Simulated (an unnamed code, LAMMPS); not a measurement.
# Zn2+ FSI- in sulfolane and diethyl carbonate, from a frame at 350 K (184 atoms): geometry optimisation, part 2 of 4

How does Zn2+ FSI- in sulfolane and diethyl carbonate, from a frame at 350 K (184 atoms) relax, and what do bonds, charges and levels look like afterwards?

unnamed code; Kohn-Sham DFT, PBE+D4, PAW (set soft_2), plane waves.

The cell: 45 C, 33 O, 90 H, 9 S, 2 N, 4 F and 1 Zn. The network of contacts between molecules at the start is that of the classical potential that made the cell. Sampling is at Γ alone, for a cell whose shortest periodic width is 12 Å.

So far. Step 3 (Single point at the start): Neighbours are counted within 1.34 Å (H-C), 1.85 Å (C-C), 1.73 Å (C-O), 2.21 Å (C-S), 1.88 Å (O-S), 2.50 Å (O-Zn), 1.98 Å (S-F), 2.02 Å (S-N).

**4. Cell and atoms relaxed**

The cell is relaxed with the atoms, since the starting lattice needn't suit this functional.

input.yaml

```yaml
crystal:
  lattice:
    - [12.06499, 0.0, 0.0]
    - [0.0, 12.06499, 0.0]
    - [0.0, 0.0, 12.06499]
  atoms:
    [... the 184 atom lines of step 3 ...]
kpoints:
  mp_grid: { grid: [1, 1, 1] }
hamiltonian:
  xc: pbe
  dispersion: d4
scf:
  occupations: { method: fixed }
output:
  forces: true
relax:
  f_tol: 0.03
  max_steps: 200
  cell: {}
```

Run with:

```console
$ dft run input.yaml --threads 4 --pin off --max-ram 8192MiB --backend cpu --events-out ev --progress --plain --runs-dir out
```

Numbers of over 12 decimals in the logs are rounded to 6 here.

Output:

```text
[...]
Crystal: 184 atoms, lattice volume = 1756.228 Å³
Basis set: ecut = 420 eV, 34457 PW (Γ), exchange–correlation on 162×162×162 points (8 copies of the dense FFT grid, shifted against one another)
Bands: 470, of which v1, the nominal top of the filled ones, is band 286 counted from 1 (285 counted from 0)
Symmetry: 1 space group operations
[...]
k-points: 1
[...]
SCF iter   1: F=—  HF=-46878.485427 eV  |F-HF|=—  |Δ(HF+E_count)|=         —  Δρ=6.22e-3  dr2=9.73e-1  ethr=1.77e-3  ⟨swp⟩=5.0  Hψ=1674  notcnv=0  defer=180
[...]
SCF iter   3: F=—  HF=-46878.179868 eV  |F-HF|=—  |Δ(HF+E_count)|=   2.04e-2  Δρ=1.47e-3  dr2=6.26e-2  ethr=3.58e-5  ⟨swp⟩=3.0  Hψ=567  notcnv=0  defer=86
automatic band count: iteration 3 solves 374 bands in place of 470: the levels show a gap, and the empty bands left out lie too high to hold charge; the band table lists the bands solved (type scf.n_extra_bands for more)
SCF iter   4: F=—  HF=-46878.167827 eV  |F-HF|=—  |Δ(HF+E_count)|=   1.20e-2  Δρ=5.52e-4  dr2=7.03e-3  ethr=1.09e-5  ⟨swp⟩=3.0  Hψ=567  notcnv=0  defer=86
[...]
SCF iter  11: F=-46878.170052 eV  HF=-46878.170052 eV  |F-HF|=4.18e-9  |Δ(HF+E_count)|=   2.29e-8  Δρ=8.83e-7  dr2=1.37e-8  ethr=1.75e-11  ⟨swp⟩=4.0  Hψ=1202  notcnv=0
SCF 1 converged in 11 iterations: F = -46878.170052 eV  dr2 = 1.37e-8
[...]
relax step   1: F+E_penalty+E_count = -46878.17005224 eV  Δ(F+E_penalty+E_count) = +0.000e0 eV  max|allowed force component| = 4.958e0 eV/Å  Δτ_max = 0.0000 Å  P = +5.002 GPa  Ω = 1756.228 Å³  (11 SCF iters, dr2 threshold 1.00e-7 eV, accepted)
[... from here on, the SCF cycles and remarks between the steps are left out ...]
relax step   2: F+E_penalty+E_count = -46885.31053420 eV  Δ(F+E_penalty+E_count) = -7.140e0 eV  max|allowed force component| = 2.844e0 eV/Å  Δτ_max = 0.1943 Å  P = +1.345 GPa  Ω = 1830.387 Å³  energy of the carried Pulay correction = -2.323e-1 eV  (8 SCF iters, dr2 threshold 1.84e-5 eV, accepted)
relax step   3: F+E_penalty+E_count = -46887.16894015 eV  Δ(F+E_penalty+E_count) = -1.858e0 eV  max|allowed force component| = 1.404e0 eV/Å  Δτ_max = 0.1903 Å  P = -0.717 GPa  Ω = 1882.120 Å³  energy of the carried Pulay correction = -3.888e-1 eV  (8 SCF iters, dr2 threshold 1.84e-5 eV, accepted)
relax step   4: F+E_penalty+E_count = -46887.88901726 eV  Δ(F+E_penalty+E_count) = -7.201e-1 eV  max|allowed force component| = 8.411e-1 eV/Å  Δτ_max = 0.1938 Å  P = -0.615 GPa  Ω = 1849.428 Å³  energy of the carried Pulay correction = -2.905e-1 eV  (8 SCF iters, dr2 threshold 1.84e-5 eV, accepted)
relax step   5: F+E_penalty+E_count = -46888.17157388 eV  Δ(F+E_penalty+E_count) = -2.826e-1 eV  max|allowed force component| = 4.583e-1 eV/Å  Δτ_max = 0.1566 Å  P = -0.277 GPa  Ω = 1852.311 Å³  energy of the carried Pulay correction = -2.992e-1 eV  (7 SCF iters, dr2 threshold 1.84e-5 eV, accepted)
relax step   6: F+E_penalty+E_count = -46888.38064947 eV  Δ(F+E_penalty+E_count) = -2.091e-1 eV  max|allowed force component| = 3.676e-1 eV/Å  Δτ_max = 0.1526 Å  P = -0.148 GPa  Ω = 1845.861 Å³  energy of the carried Pulay correction = -2.796e-1 eV  (8 SCF iters, dr2 threshold 1.31e-5 eV, accepted)
relax step   7: F+E_penalty+E_count = -46888.45964334 eV  Δ(F+E_penalty+E_count) = -7.899e-2 eV  max|allowed force component| = 3.482e-1 eV/Å  Δτ_max = 0.1256 Å  P = -0.221 GPa  Ω = 1855.413 Å³  energy of the carried Pulay correction = -3.086e-1 eV  (8 SCF iters, dr2 threshold 8.45e-6 eV, accepted)
relax step   8: F+E_penalty+E_count = -46888.57776587 eV  Δ(F+E_penalty+E_count) = -1.181e-1 eV  max|allowed force component| = 3.848e-1 eV/Å  Δτ_max = 0.1527 Å  P = -0.181 GPa  Ω = 1845.906 Å³  energy of the carried Pulay correction = -2.798e-1 eV  (8 SCF iters, dr2 threshold 7.58e-6 eV, accepted)
relax step   9: F+E_penalty+E_count = -46888.66491091 eV  Δ(F+E_penalty+E_count) = -8.715e-2 eV  max|allowed force component| = 3.610e-1 eV/Å  Δτ_max = 0.1412 Å  P = +0.023 GPa  Ω = 1845.324 Å³  energy of the carried Pulay correction = -2.780e-1 eV  (7 SCF iters, dr2 threshold 9.26e-6 eV, accepted)
relax step  10: F+E_penalty+E_count = -46888.67931191 eV  Δ(F+E_penalty+E_count) = -1.440e-2 eV  max|allowed force component| = 8.034e-1 eV/Å  Δτ_max = 0.1943 Å  P = -0.456 GPa  Ω = 1842.885 Å³  energy of the carried Pulay correction = -2.706e-1 eV  (8 SCF iters, dr2 threshold 8.14e-6 eV, accepted)
relax step  11: F+E_penalty+E_count = -46888.74573268 eV  Δ(F+E_penalty+E_count) = -6.642e-2 eV  max|allowed force component| = 5.731e-1 eV/Å  Δτ_max = 0.0814 Å  P = +0.000 GPa  Ω = 1840.269 Å³  energy of the carried Pulay correction = -2.626e-1 eV  (7 SCF iters, dr2 threshold 1.84e-5 eV, accepted)
relax step  12: F+E_penalty+E_count = -46888.78509648 eV  Δ(F+E_penalty+E_count) = -3.936e-2 eV  max|allowed force component| = 7.822e-1 eV/Å  Δτ_max = 0.2000 Å  P = -0.054 GPa  Ω = 1836.242 Å³  energy of the carried Pulay correction = -2.503e-1 eV  (8 SCF iters, dr2 threshold 1.84e-5 eV, accepted)
[...]
relax step  40: F+E_penalty+E_count = -46889.21234321 eV  Δ(F+E_penalty+E_count) = -1.853e-3 eV  max|allowed force component| = 9.088e-2 eV/Å  Δτ_max = 0.0485 Å  P = -0.016 GPa  Ω = 1837.697 Å³  energy of the carried Pulay correction = -2.547e-1 eV  (8 SCF iters, dr2 threshold 2.58e-7 eV, accepted)
relax step  41: F+E_penalty+E_count = -46889.21333087 eV  Δ(F+E_penalty+E_count) = -9.877e-4 eV  max|allowed force component| = 3.288e-2 eV/Å  Δτ_max = 0.0196 Å  P = -0.009 GPa  Ω = 1837.743 Å³  energy of the carried Pulay correction = -2.549e-1 eV  (7 SCF iters, dr2 threshold 5.16e-7 eV, accepted)
relax step  42: F+E_penalty+E_count = -46889.21384253 eV  Δ(F+E_penalty+E_count) = -5.117e-4 eV  max|allowed force component| = 2.267e-2 eV/Å  Δτ_max = 0.0180 Å  P = +0.003 GPa  Ω = 1837.793 Å³  energy of the carried Pulay correction = -2.550e-1 eV  (8 SCF iters, dr2 threshold 6.76e-8 eV, accepted)
relax step  43: F+E_penalty+E_count = -46889.53318249 eV  Δ(F+E_penalty+E_count) = -3.193e-1 eV  max|allowed force component| = 2.300e-2 eV/Å  Δτ_max = 0.0000 Å  P = +0.251 GPa  Ω = 1837.793 Å³  stress off target by 3.66e-1 GPa  SCF on the basis re-selected at this cell (its energy is not comparable with the rows above)  (8 SCF iters)
relax step  44: F+E_penalty+E_count = -46889.45144910 eV  Δ(F+E_penalty+E_count) = +8.173e-2 eV  max|allowed force component| = 4.315e-2 eV/Å  Δτ_max = 0.0412 Å  P = +0.095 GPa  Ω = 1875.069 Å³  energy of the carried Pulay correction = -1.209e-1 eV  (9 SCF iters, dr2 threshold 3.35e-7 eV, accepted)
relax step  45: F+E_penalty+E_count = -46889.43422942 eV  Δ(F+E_penalty+E_count) = +1.722e-2 eV  max|allowed force component| = 3.548e-2 eV/Å  Δτ_max = 0.0209 Å  P = +0.039 GPa  Ω = 1881.634 Å³  energy of the carried Pulay correction = -1.430e-1 eV  (9 SCF iters, dr2 threshold 1.16e-7 eV, accepted)
relax step  46: F+E_penalty+E_count = -46889.42547113 eV  Δ(F+E_penalty+E_count) = +8.758e-3 eV  max|allowed force component| = 3.235e-2 eV/Å  Δτ_max = 0.0234 Å  P = -0.006 GPa  Ω = 1884.941 Å³  energy of the carried Pulay correction = -1.542e-1 eV  (9 SCF iters, dr2 threshold 7.87e-8 eV, accepted)
relax step  47: F+E_penalty+E_count = -46889.42531321 eV  Δ(F+E_penalty+E_count) = +1.579e-4 eV  max|allowed force component| = 2.490e-2 eV/Å  Δτ_max = 0.0146 Å  P = -0.019 GPa  Ω = 1885.281 Å³  energy of the carried Pulay correction = -1.553e-1 eV  (9 SCF iters, dr2 threshold 6.54e-8 eV, accepted)
relax step  48: F+E_penalty+E_count = -46889.59295613 eV  Δ(F+E_penalty+E_count) = -1.676e-1 eV  max|allowed force component| = 2.387e-2 eV/Å  Δτ_max = 0.0000 Å  P = +0.037 GPa  Ω = 1885.281 Å³  stress off target by 7.64e-2 GPa  SCF on the basis re-selected at this cell (its energy is not comparable with the rows above)  (8 SCF iters)
relax step  49: F+E_penalty+E_count = -46889.56244681 eV  Δ(F+E_penalty+E_count) = +3.051e-2 eV  max|allowed force component| = 7.185e-2 eV/Å  Δτ_max = 0.0412 Å  P = -0.014 GPa  Ω = 1896.767 Å³  energy of the carried Pulay correction = -3.542e-2 eV  (10 SCF iters, dr2 threshold 1.46e-8 eV, accepted)
relax step  50: F+E_penalty+E_count = -46889.53416854 eV  Δ(F+E_penalty+E_count) = +2.828e-2 eV  max|allowed force component| = 1.894e-1 eV/Å  Δτ_max = 0.0227 Å  P = -0.018 GPa  Ω = 1905.348 Å³  energy of the carried Pulay correction = -6.291e-2 eV  (8 SCF iters, dr2 threshold 3.23e-7 eV, rejected (line search))
relax step  51: F+E_penalty+E_count = -46889.55098351 eV  Δ(F+E_penalty+E_count) = +1.146e-2 eV  max|allowed force component| = 1.503e-2 eV/Å  Δτ_max = 0.0109 Å  P = -0.006 GPa  Ω = 1900.759 Å³  energy of the carried Pulay correction = -4.813e-2 eV  (10 SCF iters, accepted)
relax step  52: F+E_penalty+E_count = -46889.59763831 eV  Δ(F+E_penalty+E_count) = -4.665e-2 eV  max|allowed force component| = 1.444e-2 eV/Å  Δτ_max = 0.0000 Å  P = +0.000 GPa  Ω = 1900.759 Å³  stress off target by 1.90e-2 GPa  SCF on the basis re-selected at this cell (its energy is not comparable with the rows above)  (6 SCF iters)
[...]
SCF converged after 6 iterations
Free energy (F): -46889.597638 eV
[...]
Internal energy: -46889.597638 eV  (E = F + TS)
E sigma→0 (E₀):  -46889.597638 eV
Fermi energy:    -0.479537 eV
[...]
--- Forces (eV/Å), atoms counted from 1 ---
  atom   1  C      0.00316285     0.00049035     0.00086085
  atom   2  C     -0.00207942    -0.00286999    -0.00125821
  atom   3  O      0.00118765    -0.00120354     0.00335739
  atom   4  C     -0.00480385     0.00693310    -0.00480038
  atom   5  O      0.00126150    -0.00323320     0.00046112
  atom   6  O      0.00044033     0.00140480    -0.00037141
  atom   7  C      0.00264859    -0.00309486     0.00253545
  atom   8  C      0.00013054     0.00132757    -0.00060312
  atom   9  H     -0.00120724    -0.00011851    -0.00055393
  atom  10  H      0.00047210     0.00035831     0.00006430
  atom  11  H     -0.00018250     0.00006097     0.00027617
  atom  12  H     -0.00032192     0.00039162     0.00063883
  atom  13  H      0.00073066     0.00139373     0.00032835
  atom  14  H     -0.00104397    -0.00123663    -0.00078565
[...]
atom 183  F      0.00380046    -0.00197675    -0.00117336
  atom 184  Zn    -0.00586862     0.00399857     0.00066814
  max |Σ_I F_I| component: 5.36e-6 eV/Å
--- Stress (GPa, compression-positive) ---
        0.009224       0.013002       0.005734
        0.013002      -0.009422      -0.005560
        0.005734      -0.005560       0.000802
  P = ⅓ Tr σ = 0.0002 GPa (0.002 kbar)
--- Relaxed structure (49 steps of the walk, 47 accepted, 3 SCFs on fresh bases) ---
  F+E_penalty+E_count = -46889.59763831 eV   max|allowed force component| = 1.444e-2 eV/Å   (the final SCF, on the basis selected at the relaxed cell)
  cell:  # Å, volume = 1900.7592 Å³
    - [12.514313, 0.249973, 0.107144]
    - [0.249973, 12.153340, -0.057060]
    - [0.107144, -0.057060, 12.503880]
  atoms:
    - { symbol: C, position: [0.408660, 0.986629, 0.784078] }
    - { symbol: C, position: [0.484032, 0.891763, 0.814001] }
    - { symbol: O, position: [0.592159, 0.929407, 0.826741] }
    - { symbol: C, position: [0.623525, 0.946261, 0.927751] }
[...]
- { symbol: Zn, position: [0.259433, 0.046728, 0.284814] }
```

It took 9.2 min on 4 threads of Intel Xeon 6975P-C (Granite Rapids), shared host; peak memory 2.7 GiB; 34 min of CPU time.

Step by step (22 of 52):

```
step  energy less that of the first step (eV)  largest force component (eV/Å)  pressure (GPa)  volume (Å³)
   1                                   0.0000                          4.9580            5.00      1756.23
   3                                  -8.9989                          1.4037           -0.72      1882.12
   6                                 -10.2106                          0.3676           -0.15      1845.86
   8                                 -10.4077                          0.3848           -0.18      1845.91
  11                                 -10.5757                          0.5731            0.00      1840.27
  13                                 -10.6743                          0.1970           -0.06      1842.22
  16                                 -10.7851                          0.3048            0.04      1842.56
  18                                 -10.8082                          1.0178           -0.24      1842.22
  20                                 -10.8624                          0.2086           -0.04      1844.40
  23                                 -10.8938                          0.1664           -0.06      1846.12
  25                                 -10.9129                          0.4296            0.01      1844.01
  28                                 -10.9468                          0.2005           -0.10      1844.93
  30                                 -10.9701                          0.1447           -0.06      1843.22
  33                                 -11.0016                          0.0703            0.01      1841.47
  35                                 -11.0174                          0.0799           -0.06      1840.80
  37                                 -11.0334                          0.1585           -0.09      1838.74
  40                                 -11.0423                          0.0909           -0.02      1837.70
  42                                 -11.0438                          0.0227            0.00      1837.79
  45                                 -11.2642                          0.0355            0.04      1881.63
  47                                 -11.2553                          0.0249           -0.02      1885.28
  50                                 -11.3641                          0.1894           -0.02      1905.35
 52*                                 -11.4276                          0.0144            0.00      1900.76
```

Relaxation steps marked * repeat the geometry before them on a plane-wave basis chosen anew for their cell, so energy and pressure can jump there. Other such steps can lie between the rows shown. Relaxation steps 18, 50 were tried and not accepted.

```
     cell as run  before   after  change
           a (Å)  12.065  12.517  +3.7 %
           b (Å)  12.065  12.156  +0.8 %
           c (Å)  12.065  12.504  +3.6 %
           α (°)   90.00   90.52  +0.6 %
           β (°)   90.00   89.02  -1.1 %
           γ (°)   90.00   87.68  -2.6 %
volume (Å³/atom)    9.54   10.33  +8.2 %
```

The atoms that moved most (Å, as changes of fractional coordinates times the final cell):

```
atom      dx      dy      dz  length
F179  -0.903  -0.877   1.874   2.258
O172   1.303   1.071  -1.190   2.064
F174   1.538  -0.463   1.085   1.938
 H36   1.443  -0.756  -0.992   1.907
H103  -1.423  -0.884   0.747   1.834
H101  -0.693   0.068   1.578   1.724
O178   1.269   0.431   0.721   1.522
O177  -1.269   0.085  -0.752   1.477
```

The relaxation changed the energy by -62.1 meV/atom, and atoms moved by 0.74 Å r.m.s., 2.3 Å at most.

**5. Distances and neighbours after relaxation**

Bonds before and after, by the cutoffs listed below:

```
pair  bonds before  bonds after  mean before (Å)  mean after (Å)  spread before (Å)  spread after (Å)
 H-C            90           90            1.087           1.096              0.030             0.002
 C-C            25           25            1.511           1.524              0.031             0.012
 C-O            25           25            1.353           1.363              0.087             0.088
 C-S            10           10            1.766           1.812              0.026             0.010
 O-S            18           18            1.449           1.457              0.017             0.014
O-Zn             6            6            1.954           2.106              0.099             0.053
 S-F             4            4            1.585           1.609              0.028             0.007
 S-N             4            4            1.572           1.582              0.027             0.019
```

Density 1.41 g/cm³, 10.33 Å³ an atom.

Pair distribution functions g(r), in bins of 0.2 Å:

```
r (Å)  total   H-H    H-C   H-O   H-S   H-F   H-N
 1.00   3.44  0.00  14.40  0.00  0.00  0.00  0.00
 1.20   0.18  0.00   0.15  0.00  0.00  0.00  0.00
 1.40   0.84  0.00   0.00  0.00  0.00  0.00  0.00
 1.60   0.62  0.00   0.00  0.00  0.00  0.00  0.00
 1.80   0.99  3.55   0.00  0.00  0.00  0.00  0.00
 2.00   0.25  0.04   0.00  1.21  0.00  0.00  0.00
 2.20   1.25  0.16   4.33  0.10  0.00  0.00  0.00
 2.40   1.17  2.17   0.10  0.61  3.30  1.07  0.00
 2.60   1.08  1.81   0.23  1.73  0.00  0.61  0.66
 2.80   0.89  1.09   0.62  1.65  0.23  1.10  0.53
 3.00   0.78  1.44   0.79  0.68  0.42  0.00  0.49
 3.20   0.84  0.73   1.13  0.79  1.01  0.21  0.82
 3.40   1.00  0.71   1.48  1.15  0.66  0.17  0.00
 3.60   0.90  0.60   0.98  0.78  1.44  1.15  0.00
 3.80   0.94  0.98   0.89  0.92  1.43  1.01  0.57
 4.00   0.91  1.02   0.84  0.88  0.52  0.66  1.31
 4.20   1.06  1.09   1.10  1.23  1.00  0.71  0.73
 4.40   1.06  1.07   1.11  1.25  0.77  0.75  0.44
 4.60   1.07  1.03   0.87  1.27  0.57  1.09  1.58
 4.80   1.10  1.17   1.19  0.88  1.06  1.18  1.64
 5.00   0.99  0.92   1.12  0.96  1.08  1.34  1.33
 5.20   1.03  1.00   1.07  1.00  1.14  0.77  0.78
 5.40   1.06  0.95   1.23  0.93  0.83  1.36  0.58
 5.60   1.00  1.00   0.97  1.04  0.68  0.74  1.20
 5.80   1.04  1.02   1.04  0.95  1.19  0.82  0.74
 6.00   1.04  1.05   0.99  1.12  0.86  0.81  0.57
```

Bonds by pair of elements; cutoffs follow the first minimum of g(r), held within bounds set by covalent radii, and pairs that aren't listed don't count as bonded:

```
pair A-B  cutoff (Å)  bonds  mean length (Å)  spread (Å)  shortest (Å)  B about A  A about B
     H-C        1.34     90             1.10       0.002          1.09          1          2
     C-C        1.85     25             1.52       0.012          1.51       1.11       1.11
     C-O        1.73     25             1.36       0.088          1.22      0.556      0.758
     C-S        2.21     10             1.81        0.01          1.80      0.222       1.11
     O-S        1.88     18             1.46       0.014          1.44      0.545          2
    O-Zn         2.5      6             2.11       0.053          2.04      0.182          6
     S-F        1.98      4             1.61       0.007          1.60      0.444          1
     S-N        2.02      4             1.58       0.019          1.56      0.444          2
```

How many atoms have how many bonded neighbours:

```
element  mean   1   2  3   4  6
      C  3.89   0   0  5  40  0
      F     1   4   0  0   0  0
      H     1  90   0  0   0  0
      N     2   0   2  0   0  0
      O  1.49  17  16  0   0  0
      S     4   0   0  0   9  0
     Zn     6   0   0  0   0  1
```

Bond angles (no mean is given where the spread exceeds 20°):

```
angle  count  mean (°)  spread (°)
C-C-H    110       111         1.7
H-C-H     60       109           1
C-S-O     20       110           2
H-C-S     20       107         1.2
H-C-O     20       107         2.2
```

Bond length by coordination (bonds to H left out):

```
element  coordination  atoms  mean bond length (Å)
      C             3      5                   1.3
      C             4     40                  1.56
      O             1     17                  1.40
      O             2     16                  1.54
```

Rings of the network by King's shortest-path rule, up to 12 atoms, one path for each pair of neighbours; H, halogens, alkali and alkaline-earth atoms are left out, and the last column divides by all other atoms, bonded or not:

```
ring size (atoms)  rings  per network atom
                5      5             0.056
```

With the cutoffs above, 89 % of C atoms have 4, all F atoms have 1, all H atoms have 1 and all N atoms have 2 bonded neighbours. The C-C-H angle averages 111° with a spread of 1.7°. All rings counted have 5 atoms.

(Continued in part 3 of 4.)

[Logs are printed without paths, hosts, clocks, repeated set-up lines and the standing remarks that a program may print on its own settings, such as how far it seeks lower states.]

[Hosts, paths, dates, database ids (printed as entryN), source tags and the programs' standing remarks are cut or masked in the printed files.]
